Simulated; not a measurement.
Computed results, one entry a study. Some values are withheld and marked by numbers in brackets.

### The honeycomb GaAs bilayer (AB) under a gate

The cell holds 4 atoms: 2 As and 2 Ga. Cell: a = 4.015 Å, b = 4.015 Å, c = 38.426 Å, α = 90.0°, β = 90.0°, γ = 120.0°. Regions: layer 1: honeycomb GaAs, 2 atoms (1 As and 1 Ga); layer 2: honeycomb GaAs, 2 atoms (1 As and 1 Ga). Vacuum lies along c.

```yaml
method: plane-wave DFT, PBE-D3(BJ), built-in PAW (and 1 further level or step)
program: unnamed code
settings_of_one_run: cutoff 420 eV, 72×72×1 k-mesh, Fermi-Dirac occupations, smearing width 0.02585 eV, 2 layers, stack honeycomb GaAs bilayer (AB), gates one, above, added electrons 0, PAW set soft 2, distance from the layer to a gate 5 Å
cost: 12 runs, 60 min in all on 4 threads of Arm Neoverse V1, shared host (the runs of this entry)
notes: Spin-orbit coupling is left out.
gap_with_uncharged_gates: 0.847 eV
gate_voltage_at_10x1e13_holes_per_cm2: [1]
gate_voltage_at_10x1e13_electrons_per_cm2: +6.88 V
total_capacitance_near_8x1e13_holes_per_cm2: 2.22 µF/cm²
```

Q: Give the missing entries.

[1] gate voltage at 10×10¹³ holes per cm² (honeycomb GaAs bilayer, AB): -7.69 V. Putting 10×10¹³ holes per cm² on the layer takes -7.69 V on the gate; how far the Fermi level moves against the bands is taken for single layers without spin and with an even electron count alone.

[Logs are printed without paths, hosts, clocks, repeated set-up lines and the standing remarks that a program may print on its own settings, such as how far it seeks lower states.]

[Hosts, paths, dates, database ids (printed as entryN), source tags and the programs' standing remarks are cut or masked in the printed files.]

[Maps of the electrostatic potential energy from the program leave out the sawtooth potential of an applied field or a dipole correction, so their vacuum need not be flat; planar profiles and work functions include it.]
